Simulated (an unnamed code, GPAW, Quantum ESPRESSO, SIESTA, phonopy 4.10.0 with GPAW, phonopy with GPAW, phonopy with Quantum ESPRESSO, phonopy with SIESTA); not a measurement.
# KHf3 (Fm-3m): frozen phonons in the unit cell, part 2 of 3

Is this structure of KHf3 (Fm-3m) stable at the zone centre, and do the programs agree?

Quantum ESPRESSO 7.5; DFT LDA, scalar-relativistic, plane waves, JTH PAW pseudopotentials (first level; the others are named where they enter).

So far, highest optical zone-centre mode (no LO-TO term) (cm⁻¹): step 5 (from forces to phonons, Quantum ESPRESSO LDA (own cell)) 177.

The structure was built from a prototype and need not be the compound's stable phase.

## 8. From forces to phonons, GPAW LDA (own cell)

Level of this step: DFT LDA, scalar-relativistic, plane waves, GPAW PAW setups (phonopy 4.10.0 with GPAW).

phonons.py

```python
import numpy as np
import phonopy

ph = phonopy.load('phonopy_disp.yaml', produce_fc=False, is_nac=False)
f = np.load('forces.npy')
ph.forces = f - f.mean(axis=1, keepdims=True)
ph.produce_force_constants()
ph.symmetrize_force_constants()
ph.run_qpoints([[0, 0, 0]])
print('THz', np.round(ph.qpoints.frequencies[0], 3))
ph.set_irreps([0, 0, 0], degeneracy_tolerance=0.05)
ph.show_irreps()
```

Started as:

```
$ python phonons.py
```

Output:

```text
THz [-0.     0.     0.     1.117  1.117  1.117  3.138  3.138  3.138  5.287
  5.287  5.287]

-------------------------------
  Irreducible representations
-------------------------------
q-point: [0. 0. 0.]
Point group: m-3m
Point group at q-point: m-3m

Original rotation matrices:

     1         2         3         4         5         6
 --------  --------  --------  --------  --------  --------
  1  0  0  -1  0  0   1  1  1  -1 -1 -1   0  1  0   0 -1  0
  0  1  0   0 -1  0   0  0 -1   0  0  1   1  0  0  -1  0  0
  0  0  1   0  0 -1  -1  0  0   1  0  0  -1 -1 -1   1  1  1

     7         8         9        10        11        12
 --------  --------  --------  --------  --------  --------
  0  0 -1   0  0  1   0  0  1   0  0 -1  -1  0  0   1  0  0
  1  1  1  -1 -1 -1  -1 -1 -1   1  1  1   0 -1  0   0  1  0
  0 -1  0   0  1  0   1  0  0  -1  0  0   1  1  1  -1 -1 -1

    13        14        15        16        17        18
 --------  --------  --------  --------  --------  --------
 -1 -1 -1   1  1  1   0 -1  0   0  1  0   0  0  1   0  0 -1
  0  0  1   0  0 -1  -1  0  0   1  0  0   0  1  0   0 -1  0
  0  1  0   0 -1  0   0  0 -1   0  0  1  -1 -1 -1   1  1  1

    19        20        21        22        23        24
 --------  --------  --------  --------  --------  --------
 -1  0  0   1  0  0  -1 -1 -1   1  1  1   0 -1  0   0  1  0
  0  0 -1   0  0  1   1  0  0  -1  0  0   1  1  1  -1 -1 -1
  0 -1  0   0  1  0   0  0  1   0  0 -1  -1  0  0   1  0  0

    25        26        27        28        29        30
 --------  --------  --------  --------  --------  --------
  1  0  0  -1  0  0   1  1  1  -1 -1 -1   0  1  0   0 -1  0
 -1 -1 -1   1  1  1   0 -1  0   0  1  0   0  0  1   0  0 -1
  0  1  0   0 -1  0   0  0 -1   0  0  1   1  0  0  -1  0  0

    31        32        33        34        35        36
 --------  --------  --------  --------  --------  --------
  0  0 -1   0  0  1  -1 -1 -1   1  1  1   0 -1  0   0  1  0
[...]
37        38        39        40        41        42
 --------  --------  --------  --------  --------  --------
[...]
43        44        45        46        47        48
 --------  --------  --------  --------  --------  --------
[...]
Transformation matrix:

-0.500  0.000 -0.500
 0.000  0.500  0.500
 0.500  0.500  0.000

Rotation matrices after transformation matrix:

     E         i        C4        S4       C4^2       sgh
 --------  --------  --------  --------  --------  --------
[...]
C4        S4       C4^2       sgh       C2        sgd
 --------  --------  --------  --------  --------  --------
[...]
C4^2       sgh       C2        sgd       C3        S6
 --------  --------  --------  --------  --------  --------
[...]
C2        sgd       C3        S6        C4        S4
 --------  --------  --------  --------  --------  --------
[...]
C3        S6        C2        sgd       C3        S6
 --------  --------  --------  --------  --------  --------
[...]
C4        S4        C3        S6        C4        S4
 --------  --------  --------  --------  --------  --------
[...]
0  1  0   0 -1  0   0  0  1   0  0 -1   0  0  1   0  0 -1
  1  0  0  -1  0  0   1  0  0  -1  0  0   0 -1  0   0  1  0

    C3        S6        C2        sgd       C3        S6
 --------  --------  --------  --------  --------  --------
  0 -1  0   0  1  0  -1  0  0   1  0  0   0 -1  0   0  1  0
  0  0  1   0  0 -1   0  0  1   0  0 -1   0  0 -1   0  0  1
 -1  0  0   1  0  0   0  1  0   0 -1  0   1  0  0  -1  0  0

    C2        sgd       C3        S6        C4        S4
 --------  --------  --------  --------  --------  --------
 -1  0  0   1  0  0   0  1  0   0 -1  0   1  0  0  -1  0  0
  0  0 -1   0  0  1   0  0 -1   0  0  1   0  0 -1   0  0  1
  0 -1  0   0  1  0  -1  0  0   1  0  0   0  1  0   0 -1  0

Character table:

  1 (  -0.000): T1u
    ( 3,   0.0) ( 3, 180.0) ( 1,   0.0) ( 1, 180.0) ( 1, 180.0) ( 1,   0.0)
    ( 1,   0.0) ( 1, 180.0) ( 1, 180.0) ( 1,   0.0) ( 1, 180.0) ( 1,   0.0)
    ( 1, 180.0) ( 1,   0.0) ( 1, 180.0) ( 1,   0.0) ( 0,   0.0) ( 0,   0.0)
    ( 1, 180.0) ( 1,   0.0) ( 0,   0.0) ( 0,   0.0) ( 1,   0.0) ( 1, 180.0)
    ( 0,   0.0) ( 0,   0.0) ( 1, 180.0) ( 1,   0.0) ( 0,   0.0) ( 0,   0.0)
    ( 1,   0.0) ( 1, 180.0) ( 0,   0.0) ( 0,   0.0) ( 1,   0.0) ( 1, 180.0)
    ( 0,   0.0) ( 0,   0.0) ( 1, 180.0) ( 1,   0.0) ( 0,   0.0) ( 0,   0.0)
    ( 1, 180.0) ( 1,   0.0) ( 0,   0.0) ( 0,   0.0) ( 1,   0.0) ( 1, 180.0)

  4 (   1.117): T2g
    ( 3,   0.0) ( 3,   0.0) ( 1, 180.0) ( 1, 180.0) ( 1, 180.0) ( 1, 180.0)
    ( 1, 180.0) ( 1, 180.0) ( 1, 180.0) ( 1, 180.0) ( 1,   0.0) ( 1,   0.0)
    ( 1, 180.0) ( 1, 180.0) ( 1,   0.0) ( 1,   0.0) ( 0,   0.0) ( 0,   0.0)
    ( 1,   0.0) ( 1,   0.0) ( 0,   0.0) ( 0,   0.0) ( 1, 180.0) ( 1, 180.0)
    ( 0,   0.0) ( 0,   0.0) ( 1,   0.0) ( 1,   0.0) ( 0,   0.0) ( 0,   0.0)
    ( 1, 180.0) ( 1, 180.0) ( 0,   0.0) ( 0,   0.0) ( 1, 180.0) ( 1, 180.0)
    ( 0,   0.0) ( 0,   0.0) ( 1,   0.0) ( 1,   0.0) ( 0,   0.0) ( 0,   0.0)
    ( 1,   0.0) ( 1,   0.0) ( 0,   0.0) ( 0,   0.0) ( 1, 180.0) ( 1, 180.0)

  7 (   3.138): T1u
[...]
10 (   5.287): T1u
    ( 3,   0.0) ( 3, 180.0) ( 1,   0.0) ( 1, 180.0) ( 1, 180.0) ( 1,   0.0)
    ( 1,   0.0) ( 1, 180.0) ( 1, 180.0) ( 1,   0.0) ( 1, 180.0) ( 1,   0.0)
    ( 1, 180.0) ( 1,   0.0) ( 1, 180.0) ( 1,   0.0) ( 0,   0.0) ( 0,   0.0)
    ( 1, 180.0) ( 1,   0.0) ( 0,   0.0) ( 0,   0.0) ( 1,   0.0) ( 1, 180.0)
    ( 0,   0.0) ( 0,   0.0) ( 1, 180.0) ( 1,   0.0) ( 0,   0.0) ( 0,   0.0)
    ( 1,   0.0) ( 1, 180.0) ( 0,   0.0) ( 0,   0.0) ( 1,   0.0) ( 1, 180.0)
    ( 0,   0.0) ( 0,   0.0) ( 1, 180.0) ( 1,   0.0) ( 0,   0.0) ( 0,   0.0)
    ( 1, 180.0) ( 1,   0.0) ( 0,   0.0) ( 0,   0.0) ( 1,   0.0) ( 1, 180.0)
```

Numbers from this step:

```
highest optical zone-centre mode (no LO-TO term) : 176.4 cm⁻¹
lowest optical zone-centre mode                  : 37.25 cm⁻¹
```

No LO-TO term; unit eigenvectors of the mass-weighted matrix. Modes at Γ, with each element's share of the kinetic energy:

```csv
mode,frequency (cm⁻¹),symmetry,K %,Hf %
1,0.0,T1u,7,93
2,0.0,T1u,7,93
3,0.0,T1u,7,93
4,37.2,T2g,0,100
5,37.2,T2g,0,100
6,37.2,T2g,0,100
7,104.7,T1u,6,94
8,104.7,T1u,6,94
9,104.7,T1u,6,94
10,176.4,T1u,87,13
11,176.4,T1u,87,13
12,176.4,T1u,87,13
```

The highest optical mode goes from 176.5 cm⁻¹ in the first level to 176.4 cm⁻¹, in a cell 0.1 % larger.

## 9. The two compared: Quantum ESPRESSO LDA JTH PAW 40 (own cell) and GPAW LDA 500 (own cell)

Modes are matched by rank at each shared wavevector, so modes of unlike symmetry can be paired where their order differs.

Worked out from the results:

| Property | Result |
| --- | --- |
| root-mean-square difference | 0.75 cm⁻¹ |
| largest difference | 1.29 cm⁻¹ |

Mode numbers are those of the first run; the acoustic modes at Γ are left out. Frequencies side by side, by row:

```csv
q (reciprocal lattice),mode,Quantum ESPRESSO LDA JTH PAW 40 (own cell) (cm⁻¹),GPAW LDA 500 (own cell) (cm⁻¹)
0 0 0,4,35.96,37.25
0 0 0,5,35.96,37.25
0 0 0,6,35.96,37.25
0 0 0,7,104.6,104.7
0 0 0,8,104.6,104.7
0 0 0,9,104.6,104.7
0 0 0,10,176.5,176.4
0 0 0,11,176.5,176.4
0 0 0,12,176.5,176.4
```

The largest difference on the solved modes is 1.29 cm⁻¹, 0.73 % of the first level's highest frequency.

## 10. The level's own cell, SIESTA LDA SZP

A level has its own equilibrium cell, which is sought here; levels that aren't relaxed below take the first one's cell. Strictly confined atomic orbitals (SZP) keep the basis small; forces then carry an error of the basis and a ripple from the real-space grid.

This step: DFT LDA, numerical atomic orbitals (SZP), PseudoDojo norm-conserving pseudopotentials converted to PSML (SIESTA 5.4.2).

relax.py

```python
import os
import numpy as np
from ase.io import read, write
from ase.units import Rydberg
from ase.calculators.siesta import Siesta
from ase.calculators.siesta.parameters import Species
from ase.constraints import FixSymmetry
from ase.optimize import BFGS
from ase.filters import FrechetCellFilter

def calculator(label):
    return Siesta(label='siesta', directory=label, command='mpirun -n 4 siesta < PREFIX.fdf > PREFIX.out', xc='PW92', basis_set='SZP',
                  energy_shift=0.01 * Rydberg, mesh_cutoff=800 * Rydberg, spin='non-polarized', pseudo_path=os.path.abspath('pseudo'), symlink_pseudos=True,
                  species=[Species(symbol=e, basis_set='SZP', pseudopotential=e + '.psml') for e in ['K', 'Hf']],
                  fdf_arguments={'kgrid.MonkhorstPack': ['10 0 0 0.0', '0 10 0 0.0', '0 0 10 0.0'], 'SCF.DM.Tolerance': 1e-6, 'MaxSCFIterations': 200, 'SCF.MustConverge': True,
                                 'ElectronicTemperature': '0.1 eV', 'SCF.Mixer.Weight': 0.2, 'SCF.Mixer.History': 8, 'Diag.ParallelOverK': True,
                                 'Grid.CellSampling': ['0.5 0.5 0.0', '0.5 0.0 0.5', '0.0 0.5 0.5']})

atoms = read('POSCAR')
atoms.set_constraint(FixSymmetry(atoms, symprec=1e-3))
atoms.calc = calculator('relax')
opt = BFGS(FrechetCellFilter(atoms), trajectory='relax.traj')
if not opt.run(fmax=0.002, steps=80):
    raise RuntimeError('relaxation not converged')
print('cell', atoms.cell.cellpar().round(4), 'volume per atom', round(atoms.get_volume() / len(atoms), 4))
```

POSCAR

```
K  Hf
 1.0000000000000000
    -3.5749844999999985    0.0000000000000000    3.5749844999999989
     0.0000000000000000    3.5749844999999985    3.5749844999999985
    -3.5749844999999985    3.5749844999999985    0.0000000000000000
 K   Hf 
   1   3
Direct
  0.0000000000000000  0.0000000000000000 -0.0000000000000000
  0.5000000000000000  0.4999999999999999  0.5000000000000001
  0.7500000000000001  0.7500000000000000  0.7500000000000000
  0.2500000000000000  0.2500000000000000  0.2500000000000001
```

Started as:

```
$ python relax.py
```

Output:

```text
[clock times left out]
Step          Energy          fmax
BFGS:    0    -5414.051563        0.224200
BFGS:    1    -5414.053560        0.193602
BFGS:    2    -5414.059463        0.004351
BFGS:    3    -5414.059466        0.000265
cell [ 5.0861  5.0861  5.0861 60.     60.     60.    ] volume per atom 23.2589
```

Hardware: 4 MPI ranks of Arm Neoverse V2, shared host.

Relaxation path:

```csv
step,energy less that of the first step (eV),largest force (eV/Å),volume (Å³)
1,0.0000,0.0013,91.38
2,-0.0020,0.0012,91.60
3,-0.0079,0.0005,93.00
4,-0.0079,0.0005,93.04
```

```csv
"conventional cell, symmetrised",before,after,change
a (Å),7.150,7.193,+0.6 %
b (Å),7.150,7.193,+0.6 %
c (Å),7.150,7.193,+0.6 %
volume (Å³/atom),22.85,23.26,+1.8 %
```

Final coordinates:

```xyz
4
Lattice="-3.5964 0.0000 3.5964 0.0000 3.5964 3.5964 -3.5964 3.5964 0.0000" Properties=species:S:1:pos:R:3 pbc="T T T"
K     0.0000    0.0000    0.0000
Hf   -3.5964    3.5964    3.5964
Hf   -5.3947    5.3947    5.3947
Hf   -1.7982    1.7982    1.7982
```

Worked out from the results:

```
volume per atom : 23.26 Å³
```

Its volume is 1.8 % above that of the first level.

## 11. Displaced cells, SIESTA LDA SZP (own cell)

forces.py

```python
import os
import numpy as np
from ase.io import read, write
from ase.units import Rydberg
from ase.calculators.siesta import Siesta
from ase.calculators.siesta.parameters import Species
from glob import glob

def calculator(label):
    return Siesta(label='siesta', directory=label, command='mpirun -n 4 siesta < PREFIX.fdf > PREFIX.out', xc='PW92', basis_set='SZP',
                  energy_shift=0.01 * Rydberg, mesh_cutoff=800 * Rydberg, spin='non-polarized', pseudo_path=os.path.abspath('pseudo'), symlink_pseudos=True,
                  species=[Species(symbol=e, basis_set='SZP', pseudopotential=e + '.psml') for e in ['K', 'Hf']],
                  fdf_arguments={'kgrid.MonkhorstPack': ['10 0 0 0.0', '0 10 0 0.0', '0 0 10 0.0'], 'SCF.DM.Tolerance': 1e-6, 'MaxSCFIterations': 200, 'SCF.MustConverge': True,
                                 'ElectronicTemperature': '0.1 eV', 'SCF.Mixer.Weight': 0.2, 'SCF.Mixer.History': 8, 'Diag.ParallelOverK': True,
                                 'Grid.CellSampling': ['0.5 0.5 0.0', '0.5 0.0 0.5', '0.0 0.5 0.5']})

forces = []
for name in sorted(glob('POSCAR-*')):
    atoms = read(name, format='vasp')
    atoms.calc = calculator(name.replace('POSCAR', 'disp'))
    forces.append(atoms.get_forces())
    print(name, 'energy', round(atoms.get_potential_energy(), 6), 'eV  largest force', round(float(abs(forces[-1]).max()), 5), 'eV/A', flush=True)
np.save('forces.npy', np.array(forces))
```

POSCAR

```
K  Hf
 1.0000000000000000
    -3.5964396000000023    0.0000000000000000    3.5964396000000027
     0.0000000000000000    3.5964396000000023    3.5964396000000027
    -3.5964396000000023    3.5964396000000027    0.0000000000000000
 K   Hf 
   1   3
Direct
  0.0000000000000000  0.0000000000000000 -0.0000000000000000
  0.4999999999999999  0.5000000000000001  0.5000000000000000
  0.7499999999999998  0.7500000000000001  0.7500000000000000
  0.2499999999999999  0.2500000000000001  0.2500000000000000
```

displace.py

```python
import phonopy
from phonopy.interface.calculator import read_crystal_structure, write_supercells_with_displacements

cell, info = read_crystal_structure('POSCAR', interface_mode='vasp')
ph = phonopy.Phonopy(cell, supercell_matrix=[1, 1, 1], primitive_matrix='P')
ph.generate_displacements(distance=0.01)
write_supercells_with_displacements('vasp', ph.supercell, ph.supercells_with_displacements)
ph.save('phonopy_disp.yaml')
print(len(ph.supercells_with_displacements), 'displaced supercells of', len(ph.supercell), 'atoms')
```

Started as:

```
$ python displace.py
$ python forces.py
```

Output:

```text
POSCAR-001 energy -5413.794146 eV  largest force 0.04421 eV/A
POSCAR-002 energy -5413.794217 eV  largest force 0.03447 eV/A
POSCAR-003 energy -5413.794314 eV  largest force 0.02351 eV/A
```

Worked out from the results:

* net force left over, by displaced cell: 3.00e-5, 0.00111, 2.20e-4 eV/Å

The largest force components lie between 0.024 and 0.044 eV/Å.

(Part 2 of 3 ends here.)

[Host names and launcher messages were left out of these logs when they were recorded.]

[Logs are printed without paths, hosts, clocks, repeated set-up lines and the standing remarks that a program may print on its own settings, such as how far it seeks lower states.]

[Hosts, paths, dates, database ids (printed as entryN), source tags and the programs' standing remarks are cut or masked in the printed files.]
